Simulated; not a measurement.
# Simulated STM of CO on honeycomb SiC, hollow site, part 2 of 3

What would an STM show on CO on honeycomb SiC, hollow site at several biases?

Plane-wave DFT, PBE-D3(BJ), built-in PAW (the session's first sound run).

So far, ionisation energy, upper face (eV): step 2 (relaxation) 5.00.

### 3. Band densities for the images

This step: plane-wave DFT, PBE-D3(BJ), built-in PAW; Tersoff-Hamann images.

In the Tersoff-Hamann model the current follows the density of the states between the Fermi level and the bias, at the tip's place. That density is a faint tail, so the mesh is dense, empty bands are added and converged tightly, and narrow windows give the spectrum.

input.yaml

```yaml
crystal:
  lattice:
    - [9.3, 0.0, 0.0]
    - [-4.65, 8.0540362552, 0.0]
    - [0.0, 0.0, 21.25034]
  atoms:
    - { symbol: Si, position: [0.11111111, 0.22222222, 0.3999936001] }
    - { symbol: Si, position: [0.1112106797, 0.555738572, 0.4005469751] }
    - { symbol: Si, position: [0.111107711, 0.8891572223, 0.3999864794] }
    - { symbol: C, position: [0.2224044326, 0.1113341607, 0.3993696456] }
    - { symbol: C, position: [0.222264707, 0.4445294139, 0.4007821258] }
    - { symbol: C, position: [0.2222623173, 0.7780012614, 0.4007352672] }
    - { symbol: Si, position: [0.4445284316, 0.2223953177, 0.3998204206] }
    - { symbol: Si, position: [0.4445278923, 0.555738572, 0.4005469751] }
    - { symbol: Si, position: [0.4445257153, 0.8890514305, 0.4005357955] }
    - { symbol: C, position: [0.5556398868, 0.1112797735, 0.4001051989] }
    - { symbol: C, position: [0.5556403268, 0.4446228094, 0.4001095529] }
    - { symbol: C, position: [0.555738944, 0.7780012614, 0.4007352672] }
    - { symbol: Si, position: [0.7778668861, 0.2223953177, 0.3998204206] }
    - { symbol: Si, position: [0.7778677307, 0.5557354614, 0.3998103792] }
    - { symbol: Si, position: [0.7780495113, 0.8891572223, 0.3999864794] }
    - { symbol: C, position: [0.8889297281, 0.1113341607, 0.3993696456] }
    - { symbol: C, position: [0.8889824826, 0.4446228094, 0.4001095529] }
    - { symbol: C, position: [0.8889302034, 0.7778604069, 0.3993293843] }
    - { symbol: O, position: [1.02407e-05, 2.04815e-05, 0.6025752753] }
    - { symbol: C, position: [-7.37301e-05, -0.0001474603, 0.5491211582] }
kpoints:
  mp_grid: { grid: [12, 12, 1] }
hamiltonian:
  xc: pbe
  dispersion: d3bj
scf:
  occupations: { method: fermi_dirac, width: 0.05 }
  convergence: { dr2_threshold: 1.0e-09 }
  n_extra_bands: 30
efield:
  axis: 3
  dipole_correction: true
  ramp_position: 0.97
  ramp_width: 0.06
output:
  band_densities:
    - { e_range: [-1.0, 0] }
    - { e_range: [-1.5, 0] }
    - { e_range: [-2.5, 0] }
    - { e_range: [0, 1.0] }
    - { e_range: [0, 1.5] }
    - { e_range: [0, 2.5] }
    - { e_range: [-3.0, -2.8] }
    - { e_range: [-2.8, -2.6] }
    - { e_range: [-2.6, -2.4] }
    - { e_range: [-2.4, -2.2] }
    - { e_range: [-2.2, -2.0] }
    - { e_range: [-2.0, -1.8] }
    - { e_range: [-1.8, -1.6] }
    - { e_range: [-1.6, -1.4] }
    - { e_range: [-1.4, -1.2] }
    - { e_range: [-1.2, -1.0] }
    - { e_range: [-1.0, -0.8] }
    - { e_range: [-0.8, -0.6] }
    - { e_range: [-0.6, -0.4] }
    - { e_range: [-0.4, -0.2] }
    - { e_range: [-0.2, 0.0] }
    - { e_range: [0.0, 0.2] }
    - { e_range: [0.2, 0.4] }
    - { e_range: [0.4, 0.6] }
    - { e_range: [0.6, 0.8] }
    - { e_range: [0.8, 1.0] }
    - { e_range: [1.0, 1.2] }
    - { e_range: [1.2, 1.4] }
    - { e_range: [1.4, 1.6] }
    - { e_range: [1.6, 1.8] }
    - { e_range: [1.8, 2.0] }
    - { e_range: [2.0, 2.2] }
    - { e_range: [2.2, 2.4] }
    - { e_range: [2.4, 2.6] }
    - { e_range: [2.6, 2.8] }
    - { e_range: [2.8, 3.0] }
  band_residual_tolerance: 0.0001
  dos: { projected: true, e_range: [-5, 4] }
  write_potential: true
  write_density: true
  volumetric_format: npy
```

Run with:

```
$ dft run input.yaml --threads 4 --pin off --max-ram 6144MiB --backend cpu --events-out ev --progress --plain --runs-dir out
```

Numbers of over 12 decimals in the logs are rounded to 6 here.

What it wrote:

```text
[...]
Crystal: 20 atoms, lattice volume = 1591.704 Å³
Basis set: ecut = 420 eV, 31199 PW (Γ)
Bands: 71, of which v1, the nominal top of the filled ones, is band 41 counted from 1 (40 counted from 0)
Symmetry: 2 space group operations
[...]
k-points: 43 of 144 (time reversal used)
[...]
SCF iter   1: F=—  HF=-8794.317956 eV  |F-HF|=—  |Δ(HF+E_count)|=         —  Δρ=1.47e-3  dr2=7.95e-2  ethr=1.77e-3  p=-0.213 e·Å  D=-2.42e-2 V/Å  ΔV_dip=0.51 eV  dr2_dipole=9.42e-3  V_vac-E_F(+/−)=4.42/3.91 eV  ⟨swp⟩=7.7  Hψ=16821  notcnv=0  defer=324
[...]
SCF iter  10: F=-8794.305811 eV  HF=-8794.305811 eV  |F-HF|=9.09e-11  |Δ(HF+E_count)|=   2.96e-9  Δρ=1.82e-7  dr2=7.19e-10  ethr=1.22e-12  p=0.019 e·Å  D=2.10e-3 V/Å  ΔV_dip=-0.04 eV  dr2_dipole=9.91e-13  V_vac-E_F(+/−)=3.81/3.85 eV  ⟨swp⟩=47.5  Hψ=28389  notcnv=0
SCF 1 converged in 10 iterations: F = -8794.305811 eV  dr2 = 7.19e-10
[...]
SCF converged after 10 iterations
Free energy (F): -8794.305811 eV
[...]
Internal energy: -8794.305811 eV  (E = F + TS)
E sigma→0 (E₀):  -8794.305811 eV
Fermi energy:    -1.983557 eV
Dipole field:    D = 0.002103 V/Å  (p = 0.018497 e·Å, saw-weighted, corrected)
Work function:   Φ+ = 3.8100 eV   Φ− = 3.8547 eV
[...]
--- Band table (eV; the first three rows and the last of 43) ---
  k-point 0: bands = [... 37 lower, -4.5052, -4.5052, -3.1738, -3.1737, -0.7189, -0.7183, -0.2326, -0.2324, ... 26 higher]
  k-point 1: bands = [... 37 lower, -4.5645, -4.5209, -3.2062, -3.2061, -0.7009, -0.6991, -0.2368, -0.2288, ... 26 higher]
  k-point 2: bands = [... 37 lower, -4.5669, -4.5570, -3.2992, -3.2984, -0.6509, -0.6464, -0.2445, -0.2179, ... 26 higher]
  k-point 42: bands = [... 37 lower, -4.0607, -3.9250, -3.9199, -3.6014, -0.6592, -0.5158, -0.4558, -0.3260, ... 26 higher]
--- Band densities, each state counted as filled ---
  window                                       electrons  max residual (eV)  cut levels
  e_range: [-1, 0]                              0.000000                  -           0
  e_range: [-1.5, 0]                            1.277778             2.4e-6           0
  e_range: [-2.5, 0]                            7.652778             3.1e-6           0
  e_range: [0, 1]                               0.000000                  -           0
  e_range: [0, 1.5]                             3.652778             2.4e-5           0
  e_range: [0, 2.5]                            13.083333             3.5e-5           0
  e_range: [-3, -2.8]                           2.000000             3.0e-6           0
  e_range: [-2.8, -2.6]                         1.583333             3.0e-6           0
  e_range: [-2.6, -2.4]                         1.527778             3.1e-6           0
  e_range: [-2.4, -2.2]                         1.083333             3.0e-6           0
  e_range: [-2.2, -2]                           1.666667             3.1e-6           0
  e_range: [-2, -1.8]                           2.041667             2.9e-6           0
  e_range: [-1.8, -1.6]                         1.083333             2.8e-6           0
  e_range: [-1.6, -1.4]                         0.750000             2.4e-6           0
  e_range: [-1.4, -1.2]                         0.666667             1.8e-6           0
  e_range: [-1.2, -1]                           0.027778             1.5e-6           0
  e_range: [-1, -0.8]                           0.000000                  -           0
  e_range: [-0.8, -0.6]                         0.000000                  -           0
  e_range: [-0.6, -0.4]                         0.000000                  -           0
  e_range: [-0.4, -0.2]                         0.000000                  -           0
  e_range: [-0.2, 0]                            0.000000                  -           0
  e_range: [0, 0.2]                             0.000000                  -           0
  e_range: [0.2, 0.4]                           0.000000                  -           0
  e_range: [0.4, 0.6]                           0.000000                  -           0
  e_range: [0.6, 0.8]                           0.000000                  -           0
  e_range: [0.8, 1]                             0.000000                  -           0
  e_range: [1, 1.2]                             0.000000                  -           0
  e_range: [1.2, 1.4]                           2.125000             2.4e-5           0
  e_range: [1.4, 1.6]                           2.402778             2.4e-5           0
  e_range: [1.6, 1.8]                           3.041667             3.5e-5           0
  e_range: [1.8, 2]                             2.097222             3.4e-5           0
  e_range: [2, 2.2]                             1.583333             3.4e-5           0
  e_range: [2.2, 2.4]                           1.500000             3.5e-5           0
  e_range: [2.4, 2.6]                           1.375000             2.9e-5           0
  e_range: [2.6, 2.8]                           2.277778             3.4e-5           0
  e_range: [2.8, 3]                             2.777778             3.5e-5           0
```

Wall time 2.7 min (4 threads of Intel Xeon Platinum 8488C (Sapphire Rapids), shared host); peak memory 6 GiB.

This step gave:

```
dipole along the normal        : 0.01850 e·Å
decay constant at -1.5 V       : 1.370 Å⁻¹
decay constant at -2.5 V       : 1.363 Å⁻¹
decay constant at +1.5 V       : 1.120 Å⁻¹
decay constant at +2.5 V       : 0.7008 Å⁻¹
step between the vacuum levels : -0.04468 eV
```

Tip height over the top atom over a1 and a2. Constant current at the density 3.509e-08 e/Å^3, sample bias +1.5 V.

Ten even steps from '_' (2.68 Å) to '@' (4.94 Å):
```
##%%@@@@@@@@@@%%**--____--**%%@@@@@@@@@@%%##
%%@@@@@@@@@@%%##++..__..++##%%@@@@@@@@@@%%%%
@@@@@@@@@@%%##++::____::++##%%@@@@@@@@@@@@@@
@@@@@@@@%%##**--______--**##%%@@@@@@@@@@@@@@
@@@@@@%%##**==..____..==**##%%@@@@@@@@@@@@@@
@@@@%%##**==..______..==**##%%@@@@@@@@@@@@@@
%%%%##**==..________..==**##%%%%@@@@@@@@@@@@
##**++--..__________..--++**##%%%%%%@@%%%%%%
**==::________________::==**####%%%%%%####**
--..__________________..--==++**********++--
______..::::::::..______..--====++====--..__
__::--==++++++==--::______....::::::..______
==++************++==::________..________::--
**####%%%%%%####**++==::____________..--++**
%%%%%%@@@@%%%%%%##**++::..________::==**##%%
@@@@@@@@@@@@@@%%%%##++--..____..::==**##%%@@
@@@@@@@@@@@@@@@@%%##++--..____::++**%%%%@@@@
@@@@@@@@@@@@@@@@%%##++::____::==**%%@@@@@@@@
@@@@@@@@@@@@@@@@%%##++::__..==**%%%%@@@@@@@@
@@%%@@@@@@@@@@@@%%**==____--++##%%@@@@@@@@@@
%%%%%%@@@@@@@@%%##++::__..==##%%@@@@@@@@@@%%
**%%@@@@@@@@@@%%**==____--**##%%@@@@@@@@%%##
```
Columns: a1 from 0 to 0.984; rows upwards: a2 from 0 to 0.984.

Tip height over the top atom over a1 and a2. Constant current at the density 1.309e-05 e/Å^3, sample bias +2.5 V.

Ten even steps from '0' (2.21 Å) to '9' (3.34 Å):
```
3799987544444457899973
7999976544444567999977
9999865444444568999999
9998754444444578999999
9986544444444568999999
8765444444444567899998
7654444444444567788877
5544444444444556677665
4444444444444455555554
4444444444444444454444
4444444444444444444444
4444444444444444444444
4444554444444444444444
4556665544444444444444
6677776654444444444455
7888887655444444444567
8999988765444444455678
9999998765444444457899
9999998765444444578999
9899998754444445689999
6689998654444456799997
0699987644444457899972
```
Columns: a1 from 0 to 0.984; rows upwards: a2 from 0 to 0.984.

Tip height over the top atom over a1 and a2. Constant current at the density 1.455e-06 e/Å^3, sample bias +2.5 V.

Values in Å, 12 rows by 16 columns, each cell a mean:
```
4.33 4.45 4.55 4.58 4.55 4.50 4.46 4.45 4.45 4.47 4.52 4.57 4.58 4.53 4.41 4.31
4.51 4.56 4.58 4.55 4.51 4.47 4.45 4.44 4.46 4.49 4.54 4.58 4.58 4.54 4.49 4.48
4.58 4.57 4.54 4.50 4.47 4.44 4.43 4.44 4.46 4.50 4.54 4.57 4.58 4.58 4.57 4.58
4.54 4.51 4.48 4.45 4.43 4.42 4.43 4.44 4.46 4.49 4.52 4.55 4.57 4.58 4.57 4.56
4.48 4.46 4.45 4.43 4.43 4.42 4.43 4.44 4.45 4.47 4.49 4.52 4.53 4.53 4.51 4.50
4.45 4.45 4.44 4.44 4.44 4.44 4.44 4.44 4.45 4.46 4.47 4.48 4.48 4.48 4.47 4.46
4.46 4.46 4.47 4.48 4.47 4.47 4.46 4.45 4.45 4.45 4.45 4.45 4.45 4.45 4.46 4.45
4.50 4.52 4.53 4.53 4.52 4.50 4.48 4.47 4.45 4.45 4.44 4.44 4.45 4.46 4.47 4.49
4.56 4.57 4.58 4.57 4.56 4.54 4.51 4.48 4.46 4.44 4.44 4.45 4.47 4.49 4.52 4.55
4.57 4.56 4.57 4.58 4.58 4.55 4.52 4.48 4.46 4.45 4.45 4.48 4.51 4.55 4.57 4.58
4.46 4.45 4.51 4.57 4.58 4.55 4.51 4.47 4.46 4.46 4.47 4.51 4.55 4.58 4.56 4.50
4.29 4.38 4.51 4.58 4.57 4.53 4.48 4.46 4.45 4.47 4.50 4.55 4.58 4.56 4.46 4.32
```
Columns: a1 from 0 to 0.984; rows upwards: a2 from 0 to 0.984.

Tip height over the top atom over a1 and a2. Constant current at the density 2.301e-10 e/Å^3, sample bias -2.5 V.

Ten even steps from '0' (2.99 Å) to '9' (5.09 Å):
```
9999887643223467889999
9999876543234567899999
9998765432234567899999
9887764321234677889999
8877653211235677888988
8766532101235667888888
7654321001234567777777
5543210001234556667666
4432110011234455565554
3222111112223344444443
2222233222222333333322
2334444433222222222222
3445555443322111111223
5566666554321000012344
6677776654321000123456
7788877665321001234567
8888887765421012345678
8999887765321123466788
9999988765322234567889
9999987764322345678999
9999987654322356788999
9999887653223457789999
```
Columns: a1 from 0 to 0.984; rows upwards: a2 from 0 to 0.984.

The density is 0 e/Å³ all over the map of a1 and a2.

Local density of states 4 A over the top atom against energy, zero at the Fermi level of the run, which the smearing sets inside the gap; values in e/(Å³ eV):

```
energy (eV)  mean over the cell  over O (atom 19)  over C (atom 20)
      -2.90              1.3e-9            1.1e-8            1.1e-8
      -2.70              1.4e-9            1.1e-8            1.1e-8
      -2.30              1.0e-9            7.5e-9            7.5e-9
      -2.10              1.2e-9            7.4e-9            7.4e-9
      -1.70             4.4e-10            2.0e-9            2.0e-9
      -1.50             2.5e-10           8.9e-10           8.9e-10
      -1.30             1.6e-10           3.1e-10           3.1e-10
      -0.90                   0                 0                 0
      -0.70                   0                 0                 0
      -0.50                   0                 0                 0
      -0.10                   0                 0                 0
       0.10                   0                 0                 0
       0.50                   0                 0                 0
       0.70                   0                 0                 0
       0.90                   0                 0                 0
       1.30              2.4e-7            9.3e-8            9.3e-8
       1.50              5.2e-7            3.2e-7            3.2e-7
       1.70              9.0e-7            2.9e-7            2.9e-7
       2.10              3.9e-6            3.3e-6            3.3e-6
       2.30              5.8e-6            3.8e-6            3.8e-6
       2.70              7.2e-6            3.6e-6            3.6e-6
       2.90              8.7e-6            3.2e-6            3.2e-6
```

States from 0 to 1.5 eV. Planar mean of the window's density against height over the top atom:

```
height over the top atom (Å)  planar mean of the window's density (e/Å³)
                        1.50                                      5.5e-5
                        1.75                                      2.7e-5
                        2.00                                      1.4e-5
                        2.25                                      7.0e-6
                        2.50                                      3.7e-6
                        2.75                                      2.0e-6
                        3.00                                      1.1e-6
                        3.25                                      5.9e-7
                        3.50                                      3.3e-7
                        3.75                                      1.8e-7
                        4.00                                      1.1e-7
                        4.25                                      6.0e-8
                        4.50                                      3.5e-8
                        4.75                                      2.1e-8
                        5.00                                      1.2e-8
                        5.25                                      7.1e-9
                        5.50                                      4.2e-9
                        5.75                                      2.5e-9
                        6.00                                      1.5e-9
                        6.25                                     9.3e-10
                        6.50                                     5.8e-10
                        6.75                                     4.0e-10
```

Projected DOS per atom over height of the atomic layer and energy from the Fermi level. Layers: Si9C9 C O from below.

Values in states/eV, 22 rows by 3 columns, each cell a mean:
```
0.35 0.15 0.05
0.46 0.14 0.06
0.54 0.16 0.08
0.30 0.18 0.08
0.28 0.47 0.17
0.35 4.04 1.51
0.35 1.82 0.70
0.00 0.00 0.00
0.00 0.00 0.00
0.00 0.00 0.00
0.00 0.00 0.00
0.00 0.00 0.00
0.06 0.00 0.00
0.26 0.01 0.00
0.45 0.02 0.01
0.33 0.02 0.01
0.50 0.03 0.01
0.52 0.05 0.01
0.58 0.08 0.01
0.77 0.17 0.02
0.63 0.18 0.02
0.41 0.29 0.03
```
Columns: height of the atomic layer (Å) from 8.50 to 12.8 (not evenly spaced); rows upwards: energy from the Fermi level (eV) from -4.97 to 3.92.

Band density in the ca plane at fractional y = 0.000, with atoms of O and C within 0.2 Å of it.

Ten steps, logarithmic in the rise over the least value, from '0' (0.00 × 1e-3 Å⁻³) to '9' (8.18 × 1e-3 Å⁻³), each cell a mean:
```
00000000000000000123320233211243145200000000
00000000000000001356652566432232022100000000
00000000000000012468874887643221000000000000
00000000000000013579985998753210000000000000
00000000000000013578985898643100000000000000
00000000000000012457763777532100000000000000
00000000000000001235531454321000000000000000
00000000000000000112210122110000000000000000
00000000000000000123320233210000000000000000
00000000000000001356652566431000000000000000
00000000000000012468974888642100000000000000
00000000000000013579995998642100000000000000
00000000000000013468985898642100000000000000
00000000000000012457863687532100000000000000
00000000000000001235541454321000000000000000
00000000000000000112210122110000000000000000
00000000000000000123320233210000000000000000
00000000000000001356652566431000000000000000
00000000000000012468874887642100000000000000
00000000000000013579985998653210000000000000
00000000000000013578985898653210000000000000
00000000000000012457763777543221011100000000
00000000000000001235531454322232034200000000
00000000000000000112210122100233145100000000
```
Columns run along c (16.0 Å, from fractional 0.02 to 0.78 of the cell), rows up along a (9.3 Å). Atoms in or near the plane, at fractional coordinates: O at (0.60, 0.00), C at (0.55, 0.00).

Band density in the ca plane at fractional y = 0.000, with atoms of O and C within 0.2 Å of it.

Ten steps, logarithmic in the rise over the least value, from '0' (0.000 Å⁻³) to '9' (0.051 Å⁻³), each cell a mean:
```
00000123444213443125532553000000000000000000
00000124567426765323420231000000000000000000
00000135789758886432210000000000000000000000
00001246799869986532100000000000000000000000
00000235799759986431100000000000000000000000
00000134678647875421000000000000000000000000
00000123455325554210000000000000000000000000
00000012343103433210000000000000000000000000
00000012444213443210000000000000000000000000
00000124567526765321000000000000000000000000
00000135789748886421000000000000000000000000
00000235799859986431000000000000000000000000
00000235799759986421000000000000000000000000
00000134678637875421000000000000000000000000
00000123455314554210000000000000000000000000
00000012343103433210000000000000000000000000
00000012444213443210000000000000000000000000
00000124566426765321000000000000000000000000
00000135788758876421000000000000000000000000
00001245799869986532100000000000000000000000
00000235799759986432110000000000000000000000
00000135678647875433320111000000000000000000
00000123555325554224531442000000000000000000
00000012343103332025633552000000000000000000
```
Columns run along c (16.0 Å, from fractional 0.20 to 0.95 of the cell), rows up along a (9.3 Å). Atoms in or near the plane, at fractional coordinates: O at (0.60, 0.00), C at (0.55, 0.00).

Band density in the ca plane at fractional y = 0.000, with atoms of O and C within 0.2 Å of it.

Values in Å⁻³, 13 rows by 16 columns, each cell a mean:
```
0.00 0.00 0.00 0.00 0.00 0.00 0.00 0.00 0.00 0.00 0.04 0.13 0.13 0.01 0.00 0.00
0.00 0.00 0.00 0.00 0.00 0.00 0.00 0.01 0.01 0.01 0.02 0.03 0.01 0.00 0.00 0.00
0.00 0.00 0.00 0.00 0.00 0.00 0.00 0.01 0.01 0.01 0.01 0.00 0.00 0.00 0.00 0.00
0.00 0.00 0.00 0.00 0.00 0.00 0.00 0.00 0.00 0.00 0.00 0.00 0.00 0.00 0.00 0.00
0.00 0.00 0.00 0.00 0.00 0.00 0.00 0.00 0.00 0.00 0.00 0.00 0.00 0.00 0.00 0.00
0.00 0.00 0.00 0.00 0.00 0.00 0.00 0.01 0.00 0.01 0.00 0.00 0.00 0.00 0.00 0.00
0.00 0.00 0.00 0.00 0.00 0.00 0.00 0.01 0.01 0.01 0.00 0.00 0.00 0.00 0.00 0.00
0.00 0.00 0.00 0.00 0.00 0.00 0.00 0.00 0.00 0.00 0.00 0.00 0.00 0.00 0.00 0.00
0.00 0.00 0.00 0.00 0.00 0.00 0.00 0.00 0.00 0.00 0.00 0.00 0.00 0.00 0.00 0.00
0.00 0.00 0.00 0.00 0.00 0.00 0.00 0.01 0.00 0.01 0.00 0.00 0.00 0.00 0.00 0.00
0.00 0.00 0.00 0.00 0.00 0.00 0.00 0.01 0.01 0.01 0.01 0.01 0.00 0.00 0.00 0.00
0.00 0.00 0.00 0.00 0.00 0.00 0.00 0.01 0.01 0.01 0.03 0.05 0.02 0.00 0.00 0.00
0.00 0.00 0.00 0.00 0.00 0.00 0.00 0.00 0.00 0.00 0.03 0.14 0.15 0.00 0.00 0.00
```
Columns run along c (16.0 Å, from fractional 0.02 to 0.78 of the cell), rows up along a (9.3 Å). Atoms in or near the plane, at fractional coordinates: O at (0.60, 0.00), C at (0.55, 0.00).

Over the biases and setpoints the corrugation runs from 0.35 to 2.9 Å.

(Continued in part 3 of 3.)

[Logs are printed without paths, hosts, clocks, repeated set-up lines and the standing remarks that a program may print on its own settings, such as how far it seeks lower states.]

[Hosts, paths, dates, database ids (printed as entryN), source tags and the programs' standing remarks are cut or masked in the printed files.]
